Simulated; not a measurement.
# Liquid Al2O3 at 2400 K (135 atoms): cost and accuracy of settings, part 2 of 2

Aim: see how far forces, energy, pressure and gap of liquid Al2O3 at 2400 K (135 atoms) move when the settings change, and what each change costs. A setting counts as converged where the r.m.s. difference of forces stays under 1 % of the r.m.s. force.

Kohn-Sham DFT, PBE, PAW (set soft_2), plane waves.

The cell: 54 Al and 81 O. The starting topology of bonds comes from the classical model. Only the Γ point is sampled in the main run, in a cell whose shortest periodic width is 12 Å.

So far, spacing of highest filled and lowest empty level: step 10 (what the reference run shows) 1.27.

### 11. Local order

These statistics describe the geometry on which the runs were made.

Density 2.92 g/cm³, 11.59 Å³ an atom.

Pair distribution functions g(r), in bins of 0.2 Å:

| r (Å) | total | O-O | O-Al | Al-Al |
| --- | --- | --- | --- | --- |
| 1.50 | 0.39 | 0.00 | 0.82 | 0.00 |
| 1.70 | 2.10 | 0.00 | 4.37 | 0.00 |
| 1.90 | 1.40 | 0.00 | 2.92 | 0.00 |
| 2.10 | 0.47 | 0.00 | 0.98 | 0.00 |
| 2.30 | 0.46 | 0.38 | 0.68 | 0.00 |
| 2.50 | 0.63 | 1.24 | 0.32 | 0.21 |
| 2.70 | 1.19 | 2.42 | 0.36 | 0.92 |
| 2.90 | 1.28 | 2.30 | 0.37 | 1.67 |
| 3.10 | 1.32 | 1.65 | 0.58 | 2.82 |
| 3.30 | 1.02 | 0.98 | 0.77 | 1.85 |
| 3.50 | 0.87 | 0.64 | 1.03 | 0.91 |
| 3.70 | 0.88 | 0.59 | 1.08 | 0.90 |
| 3.90 | 0.87 | 0.61 | 1.14 | 0.65 |
| 4.10 | 0.96 | 0.51 | 1.37 | 0.71 |
| 4.30 | 1.14 | 0.77 | 1.48 | 0.95 |
| 4.50 | 1.04 | 0.89 | 1.24 | 0.78 |
| 4.70 | 1.09 | 1.25 | 1.09 | 0.74 |
| 4.90 | 0.98 | 1.21 | 0.89 | 0.75 |
| 5.10 | 1.06 | 1.31 | 0.85 | 1.15 |
| 5.30 | 0.94 | 1.23 | 0.67 | 1.08 |
| 5.50 | 0.94 | 1.06 | 0.79 | 1.12 |
| 5.70 | 0.92 | 0.99 | 0.84 | 1.02 |

Bonds by pair of elements; cutoffs follow the first minimum of g(r), held within bounds set by covalent radii, and pairs that aren't listed don't count as bonded:

| pair A-B | cutoff (Å) | bonds | mean length (Å) | spread (Å) | shortest (Å) | B about A | A about B |
| --- | --- | --- | --- | --- | --- | --- | --- |
| O-Al | 2.48 | 238 | 1.89 | 0.23 | 1.52 | 2.94 | 4.41 |

How many atoms have how many bonded neighbours:

| element | mean | 2 | 3 | 4 | 5 | 6 |
| --- | --- | --- | --- | --- | --- | --- |
| Al | 4.41 | 0 | 3 | 29 | 19 | 3 |
| O | 2.94 | 15 | 57 | 8 | 1 | 0 |

Bond angles, per cent of each kind in bins of 5°:

| angle (°) | O-Al-O | Al-O-Al |
| --- | --- | --- |
| 60–65 | 1.0 | 0.0 |
| 65–70 | 1.9 | 1.2 |
| 70–75 | 2.1 | 0.4 |
| 75–80 | 5.5 | 2.1 |
| 80–85 | 8.8 | 1.2 |
| 85–90 | 8.4 | 6.6 |
| 90–95 | 7.9 | 7.8 |
| 95–100 | 8.8 | 7.4 |
| 100–105 | 9.6 | 10.2 |
| 105–110 | 9.6 | 6.6 |
| 110–115 | 6.5 | 11.1 |
| 115–120 | 5.3 | 4.5 |
| 120–125 | 3.6 | 9.4 |
| 125–130 | 5.3 | 6.2 |
| 130–135 | 3.1 | 4.1 |
| 135–140 | 1.9 | 7.4 |
| 140–145 | 1.0 | 4.5 |
| 145–150 | 3.4 | 2.9 |
| 150–155 | 1.9 | 0.8 |
| 155–160 | 1.0 | 2.1 |
| 160–165 | 1.2 | 1.6 |
| 165–170 | 1.2 | 1.2 |
| 170–175 | 1.0 | 0.4 |
| 175–180 | 0.2 | 0.4 |

Bond angles (no mean is given where the spread exceeds 20°):

| angle | count | mean (°) | spread (°) |
| --- | --- | --- | --- |
| O-Al-O | 418 | - | - |
| Al-O-Al | 244 | - | - |

Oxygen atoms by the number of network formers (Si, P, Ge, B, Al, As, Ga) bound to them:

| network formers bound to O | O atoms | per cent |
| --- | --- | --- |
| 0 | 0 | 0 |
| 1 | 0 | 0 |
| 2 | 15 | 18.5 |
| 3 | 57 | 70.4 |
| 4 | 8 | 9.9 |
| 5 | 1 | 1.2 |

Network units: each former by its oxygen neighbours and how many of them bridge to another former:

| former | O neighbours | bridging O | atoms |
| --- | --- | --- | --- |
| Al | 3 | 3 | 3 |
| Al | 4 | 4 | 29 |
| Al | 5 | 5 | 19 |
| Al | 6 | 6 | 3 |

Bond length by coordination (bonds to H left out):

| element | coordination | atoms | mean bond length (Å) |
| --- | --- | --- | --- |
| Al | 3 | 3 | 1.82 |
| Al | 4 | 29 | 1.82 |
| Al | 5 | 19 | 1.95 |
| Al | 6 | 3 | 2.02 |
| O | 2 | 15 | 1.72 |
| O | 3 | 57 | 1.89 |
| O | 4 | 8 | 2.03 |
| O | 5 | 1 | 2.02 |

Rings of the network by King's shortest-path rule, up to 12 atoms, one path for each pair of neighbours; H, halogens, alkali and alkaline-earth atoms are left out, and the last column divides by all other atoms, bonded or not:

| ring size (atoms) | rings | per network atom |
| --- | --- | --- |
| 4 | 43 | 0.319 |
| 6 | 75 | 0.556 |
| 8 | 92 | 0.681 |
| 10 | 46 | 0.341 |
| 12 | 5 | 0.037 |

First main peaks of g(r), for some of the pairs, lie near 2.8 Å (O-O), 1.7 Å (O-Al) and 3.1 Å (Al-Al). Counting bonds as in the table, 54 % of Al atoms have 4 and 70 % of O atoms have 3 bonded neighbours. 18 % of the oxygens bridge two formers (Al) and 0 % are non-bridging; 70 % join three; 10 % join four; 1 % join five. The commonest Al unit has 4 oxygens, 4 of them shared with other formers (29 of 54 atoms). Bonds at O atoms with 2 neighbours average 1.72 Å, against 2.03 Å at those with 4. Rings of 8 atoms are the most common (35 % of those counted); sizes run from 4 to 12, where the search stops.

The surroundings of O65, which bears the longest force, nearest first, numbered as they follow in the input and with coordinates relative to it.

| atom | x | y | z | distance (Å) | bonds | Löwdin charge (e) | Fx | Fy | Fz (eV/Å) |
| --- | --- | --- | --- | --- | --- | --- | --- | --- | --- |
| O65 | 0.00 | 0.00 | 0.00 | 0.00 | 3 | -0.85 | -3.01 | 2.09 | -10.22 |
| Al7 | 0.46 | -0.10 | 1.44 | 1.52 | 5 | 1.36 | 5.18 | -3.08 | 7.68 |
| Al12 | -1.53 | -0.41 | -1.00 | 1.87 | 4 | 1.30 | -0.92 | 0.12 | 1.54 |
| Al50 | 0.98 | 1.07 | -1.37 | 2.00 | 5 | 1.30 | -3.37 | 0.03 | -0.85 |
| O128 | 0.70 | -2.18 | 1.01 | 2.50 | 3 | -0.79 | -2.09 | -1.53 | 0.88 |
| O59 | -0.86 | 0.18 | -2.46 | 2.62 | 3 | -0.78 | 1.76 | 0.53 | -0.69 |
| O71 | 1.41 | 1.85 | 1.47 | 2.75 | 3 | -0.80 | -0.95 | 0.67 | -0.83 |
| O57 | 2.64 | 0.51 | -0.70 | 2.78 | 3 | -0.82 | -1.86 | 1.89 | -4.27 |
| O109 | -0.17 | 0.73 | 2.74 | 2.85 | 4 | -0.83 | -0.90 | 0.89 | 3.42 |
| O91 | -2.00 | -0.75 | 2.01 | 2.93 | 2 | -0.90 | 0.70 | -5.60 | -3.44 |
| O121 | -2.95 | 0.44 | -0.05 | 2.98 | 3 | -0.78 | -0.15 | -2.70 | -1.82 |
| O135 | 2.10 | -0.71 | 2.06 | 3.03 | 4 | -0.78 | 0.95 | 1.60 | 0.02 |
| Al39 | -0.28 | -3.05 | -0.23 | 3.07 | 4 | 1.30 | 4.90 | -0.34 | 0.89 |

The column of bonds counts only the pairs O-Al within 2.48 Å; other neighbours, such as metal atoms beside each other in a compound, aren't counted, and periodic images can show an atom twice.

### 12. Outcome

```yaml
free_energy_per_atom: -556.3458 eV/atom
pressure: 7.382 GPa
r_m_s_force_component: 2.475 eV/Å
spacing_of_highest_filled_and_lowest_empty_level: 1.273 eV
wall_time_of_the_7_dft_runs: 7.6 min
```

Tightening the reference moves its forces by 0.035 % with a cutoff of 500 eV and 0.44 % with the k-mesh 2×2×2, within the tolerance. Among the changes of functional, dispersion, potentials or spin set against this reference, functional PBE0 moves the forces most, by 176 meV/Å r.m.s. (7.1 %). The gap changes by +2.04 eV with PBE0.

The highest filled and lowest empty levels lie 1.27 eV apart (at Γ alone), but 2 levels are partly filled, by over 2 %, under the smearing. Counting bonds as in the table, 54 % of Al atoms have 4 and 70 % of O atoms have 3 bonded neighbours. 18 % of the oxygens bridge two formers (Al) and 0 % are non-bridging; 70 % join three; 10 % join four; 1 % join five.

Caveats: The force components of 2.5 eV/Å r.m.s. come partly from thermal motion and partly from the difference between the classical potential and DFT. The stress is far from hydrostatic: its diagonal is 9.7, 5.8, 6.6 GPa, compression counted positive. The pressure of 7.4 GPa is that of one thermal frame, in which the classical model's bond lengths enter as well as the volume, without the kinetic term.

Wall times in the study that this comes from, which may hold more runs than are used here (SCF and DOS, Al2O3, 135 atoms), all on 8 threads of Intel Xeon Platinum 8488C (Sapphire Rapids), shared host:

| level | k-mesh | cutoff | wall time |
| --- | --- | --- | --- |
| PBE | 1×1×1 | 420 eV | 11 s |
| PBE | 1×1×1 | 600 eV | 16 s |
| PBE | 1×1×1 | 500 eV | 12 s |
| PBE+D3(BJ) | 1×1×1 | 420 eV | 9.9 s |
| PBE0 | 1×1×1 | 420 eV | 2.5 min |
| PBE | 2×2×2 | 420 eV | 1.8 min |
| HSE06 | 1×1×1 | 420 eV | 2.4 min |

[Logs are printed without paths, hosts, clocks, repeated set-up lines and the standing remarks that a program may print on its own settings, such as how far it seeks lower states.]

[Hosts, paths, dates, database ids (printed as entryN), source tags and the programs' standing remarks are cut or masked in the printed files.]
